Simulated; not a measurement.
# Sc2CCl2 MXene monolayer in a perpendicular field, part 3 of 3

Wanted: the out-of-plane response of the Sc2CCl2 MXene monolayer. A positive field points along +c.

Plane-wave DFT, RPBE-D3(BJ), built-in PAW.

So far. Step 8 (Atoms held, field 0.3 V/Å): The dipole is 0.106 e·Å, and the gap 0.752 eV. Step 9 (Response, atoms held): The induced dipole is that of a conductor 6.89 Å thick.

### Step 10. Varying the input: efield.amplitude = -0.2 and efield.ramp_width = 0.15

This step: plane-wave DFT, RPBE-D3(BJ), built-in PAW.

A run with a changed input: it repeats the earlier run at 0.05 V/Å with efield.amplitude from 0.05 to -0.2 and efield.ramp_width from 0.06 to 0.15.

input.yaml reads:

```yaml
crystal:
  lattice:
    - [3.2694541033, 0.0, 0.0]
    - [-1.6347270516, 2.8314303099, 0.0]
    - [0.0, 0.0, 23.7405457659]
  atoms:
    - { symbol: Cl, position: [0.3333333333, 0.6666666667, 0.3790982772] }
    - { symbol: Sc, position: [0.6666666667, 0.3333333333, 0.449629754] }
    - { symbol: C, position: [0.0, 0.0, 0.5] }
    - { symbol: Sc, position: [0.3333333333, 0.6666666667, 0.550370246] }
    - { symbol: Cl, position: [0.6666666667, 0.3333333333, 0.6209017228] }
kpoints:
  mp_grid: { grid: [18, 18, 1] }
  band_path:
    path: [[0, 0, 0], [0.5, 0, 0], [0.33333333, 0.33333333, 0], [0, 0, 0]]
    npoints: 16
hamiltonian:
  xc: rpbe
  dispersion: d3bj
scf:
  occupations: { method: fermi_dirac, width: 0.02585 }
  convergence: { dr2_threshold: 1.0e-10 }
efield:
  axis: 3
  dipole_correction: true
  ramp_position: 0.97
  ramp_width: 0.15
  amplitude: -0.2
output:
  write_potential: true
  write_density: true
  volumetric_format: npy
```

Command:

```
$ dft run input.yaml --threads 2 --pin off --max-ram 3072MiB --backend cpu --events-out ev --progress --plain --runs-dir out
```

Numbers of over 12 decimals in the logs are rounded to 6 here.

What it wrote:

```text
[...]
Crystal: 5 atoms, lattice volume = 219.772 Å³
Basis set: ecut = 420 eV, 4351 PW (Γ)
Bands: 25, of which v1, the nominal top of the filled ones, is band 20 counted from 1 (19 counted from 0)
Symmetry: 6 space group operations
k-points: 37 of 324 (time reversal used)
[...]
SCF iter   1: F=—  HF=-6718.584906 eV  |F-HF|=—  |Δ(HF+E_count)|=         —  Δρ=6.53e-2  dr2=2.22e1  ethr=3.10e-3  p=-0.079 e·Å  D=-6.51e-2 V/Å  ΔV_dip=1.55 eV  dr2_dipole=1.07e-3  V_vac-E_F(+/−)=7.59/9.91 eV  ⟨swp⟩=8.6  Hψ=5026  notcnv=0
[...]
SCF iter  15: F=-6713.827596 eV  HF=-6713.827596 eV  |F-HF|=1.46e-11  |Δ(HF+E_count)|=  1.94e-10  Δρ=8.23e-8  dr2=4.98e-11  ethr=1.00e-12  p=-0.071 e·Å  D=-5.80e-2 V/Å  ΔV_dip=1.38 eV  dr2_dipole=1.08e-11  V_vac-E_F(+/−)=3.96/6.45 eV  ⟨swp⟩=12.6  Hψ=3689  notcnv=0
SCF 1 converged in 15 iterations: F = -6713.827596 eV  dr2 = 4.98e-11
[...]
SCF converged after 15 iterations
Free energy (F): -6713.827596 eV
[...]
Internal energy: -6713.827595 eV  (E = F + TS)
E sigma→0 (E₀):  -6713.827596 eV
Fermi energy:    0.081771 eV
Dipole field:    D = -0.058053 V/Å  (p = -0.070507 e·Å, saw-weighted, corrected)
Work function:   not extracted (applied field tilts the vacuum); planar V_es + V_field profile in the machine report
[...]
--- Band table (eV; the first three rows and the last of 37) ---
  k-point 0: bands = [... 16 lower, -2.2447, -1.4869, -0.2935, -0.2935, 2.4778, 2.4778, 2.5573, 3.9713, ... 1 higher]
  k-point 1: bands = [... 16 lower, -2.2670, -1.4502, -0.4257, -0.3281, 2.3982, 2.5373, 2.5988, 3.8973, ... 1 higher]
  k-point 2: bands = [... 16 lower, -2.3307, -1.3946, -0.7390, -0.4117, 2.1598, 2.7029, 2.7241, 3.7983, ... 1 higher]
  k-point 36: bands = [... 16 lower, -3.7277, -1.9359, -1.9346, -1.0153, 2.9107, 3.3826, 3.3960, 4.3366, ... 1 higher]
```

It took 47 s on 2 threads of Arm Neoverse N1, shared host; peak memory 0.53 GiB.

Numbers from this step:

* dipole along the normal: -0.07051 e·Å
* gap along the path: 0.7522 eV
* gap, the smaller of path and mesh: 0.7522 eV

The electronic bands at the labelled points (eV, zero at the Fermi level of the run, which the smearing sets inside the gap):

```csv
point,band 17,band 18,band 19,band 20,band 21,band 22,band 23,band 24
Γ,-2.33,-1.57,-0.38,-0.38,2.40,2.40,2.48,3.89
halfway,-2.68,-1.62,-1.38,-0.67,1.21,3.14,3.34,3.81
M,-3.00,-2.37,-1.23,-0.68,0.38,3.85,4.51,4.66
halfway,-3.64,-2.28,-1.40,-1.17,1.45,3.80,4.05,4.25
K,-3.81,-2.02,-2.02,-1.10,2.83,3.30,3.31,4.25
halfway,-2.97,-1.70,-1.40,-1.00,1.79,2.33,3.67,4.16
Γ,-2.33,-1.57,-0.38,-0.38,2.40,2.40,2.48,3.89
```

```csv
quantity,this run,earlier run,difference
dipole along the normal (e·Å),-0.07051,0.01762,-0.088
gap along the path (eV),0.7522,0.7524,-2.3e-4
smallest direct gap along the path (eV),1.055,1.055,-1.0e-5
```

The applied field differs, and the slope found earlier predicts a dipole of -0.0705 e·Å; this run gives -0.0705 e·Å, in line with it.

### Step 11. A changed input: efield.ramp_width = 0.04

Another changed input: it repeats the earlier run at 0.05 V/Å with efield.ramp_width from 0.06 to 0.04.

input.yaml: that of step 10 with these lines changed.

```diff
@@ -26,4 +26,4 @@
   ramp_position: 0.97
-  ramp_width: 0.15
-  amplitude: -0.2
+  ramp_width: 0.04
+  amplitude: 0.05
 output:
```

What it wrote:

```text
[...]
Crystal: 5 atoms, lattice volume = 219.772 Å³
Basis set: ecut = 420 eV, 4351 PW (Γ)
Bands: 25, of which v1, the nominal top of the filled ones, is band 20 counted from 1 (19 counted from 0)
Symmetry: 6 space group operations
k-points: 37 of 324 (time reversal used)
[...]
SCF iter   1: F=—  HF=-6718.577621 eV  |F-HF|=—  |Δ(HF+E_count)|=         —  Δρ=6.53e-2  dr2=2.22e1  ethr=3.10e-3  p=0.020 e·Å  D=1.63e-2 V/Å  ΔV_dip=-0.39 eV  dr2_dipole=7.20e-5  V_vac-E_F(+/−)=9.33/8.60 eV  ⟨swp⟩=8.6  Hψ=4989  notcnv=0
[...]
SCF iter  15: F=-6713.820986 eV  HF=-6713.820986 eV  |F-HF|=5.28e-11  |Δ(HF+E_count)|=  2.46e-10  Δρ=1.16e-7  dr2=7.24e-11  ethr=1.00e-12  p=0.018 e·Å  D=1.45e-2 V/Å  ΔV_dip=-0.34 eV  dr2_dipole=2.23e-11  V_vac-E_F(+/−)=5.80/5.04 eV  ⟨swp⟩=12.1  Hψ=3649  notcnv=0
SCF 1 converged in 15 iterations: F = -6713.820986 eV  dr2 = 7.24e-11
[...]
SCF converged after 15 iterations
Free energy (F): -6713.820986 eV
[...]
Internal energy: -6713.820986 eV  (E = F + TS)
E sigma→0 (E₀):  -6713.820986 eV
Fermi energy:    -0.060771 eV
Dipole field:    D = 0.014506 V/Å  (p = 0.017618 e·Å, saw-weighted, corrected)
Work function:   not extracted (applied field tilts the vacuum); planar V_es + V_field profile in the machine report
[...]
--- Band table (eV; the first three rows and the last of 37) ---
  k-point 0: bands = [... 16 lower, -2.3973, -1.6296, -0.4361, -0.4361, 2.3356, 2.3356, 2.4158, 3.8291, ... 1 higher]
  k-point 1: bands = [... 16 lower, -2.4205, -1.5930, -0.5683, -0.4707, 2.2560, 2.3950, 2.4573, 3.7586, ... 1 higher]
  k-point 2: bands = [... 16 lower, -2.4869, -1.5375, -0.8815, -0.5543, 2.0175, 2.5606, 2.5830, 3.6609, ... 1 higher]
  k-point 36: bands = [... 16 lower, -3.9229, -2.0779, -2.0776, -1.1576, 2.7689, 3.2455, 3.2488, 4.1941, ... 1 higher]
```

Elapsed: 46 s, on 2 threads; peak memory 0.53 GiB; 86 s of CPU time.

This step gave:

```
dipole along the normal           : 0.01762 e·Å
gap along the path                : 0.7524 eV
gap, the smaller of path and mesh : 0.7524 eV
```

The electronic bands at the labelled points (eV, zero at the Fermi level of the run, which the smearing sets inside the gap):

```csv
point,band 17,band 18,band 19,band 20,band 21,band 22,band 23,band 24
Γ,-2.34,-1.57,-0.38,-0.38,2.40,2.40,2.48,3.89
halfway,-2.71,-1.62,-1.38,-0.67,1.21,3.14,3.34,3.81
M,-3.03,-2.37,-1.23,-0.68,0.38,3.85,4.52,4.66
halfway,-3.67,-2.28,-1.40,-1.17,1.45,3.80,4.05,4.25
K,-3.86,-2.02,-2.02,-1.10,2.83,3.31,3.31,4.25
halfway,-3.01,-1.70,-1.40,-1.00,1.79,2.33,3.67,4.16
Γ,-2.34,-1.57,-0.38,-0.38,2.40,2.40,2.48,3.89
```

```csv
quantity,this run,earlier run,difference
dipole along the normal (e·Å),0.01762,0.01762,2.7e-7
gap along the path (eV),0.7524,0.7524,0
smallest direct gap along the path (eV),1.055,1.055,0
```

Nothing in the table moves by 0.01 in its unit (for the dipole 0.5 % and 5e-5 e·Å).

### Step 12. What came out

| Quantity | Value |
| --- | --- |
| gap without field | 0.752 eV |
| ionisation energy, upper face | 5.82 eV |
| electron affinity, upper face | 5.07 eV |
| equivalent conductor thickness, atoms held | 6.89 Å |

**Reading.** The induced dipole equals that of a perfect conductor 6.89 Å thick, while the outer atoms lie 5.74 Å apart; an out-of-plane ε follows only once a thickness t is chosen, by 1 − 1/ε = 6.89 Å / t. The gap stays within 0.01 eV of 0.75 eV over the fields run, up to 0.3 V/Å in size. Semilocal functionals give gaps that are too small, and excitons are not included. RPBE with D3(BJ) overbinds, and the relaxed cell is some per cent too small. The MXene's terminations sit over the metal atoms of its far layer; the site over carbon or nitrogen, which some compounds prefer, was not run. With this functional, D3(BJ) tends to leave the relaxed cell short of measured lattice constants, by some per cent.

[Logs are printed without paths, hosts, clocks, repeated set-up lines and the standing remarks that a program may print on its own settings, such as how far it seeks lower states.]

[Hosts, paths, dates, database ids (printed as entryN), source tags and the programs' standing remarks are cut or masked in the printed files.]

[Maps of the electrostatic potential energy from the program leave out the sawtooth potential of an applied field or a dipole correction, so their vacuum need not be flat; planar profiles and work functions include it.]
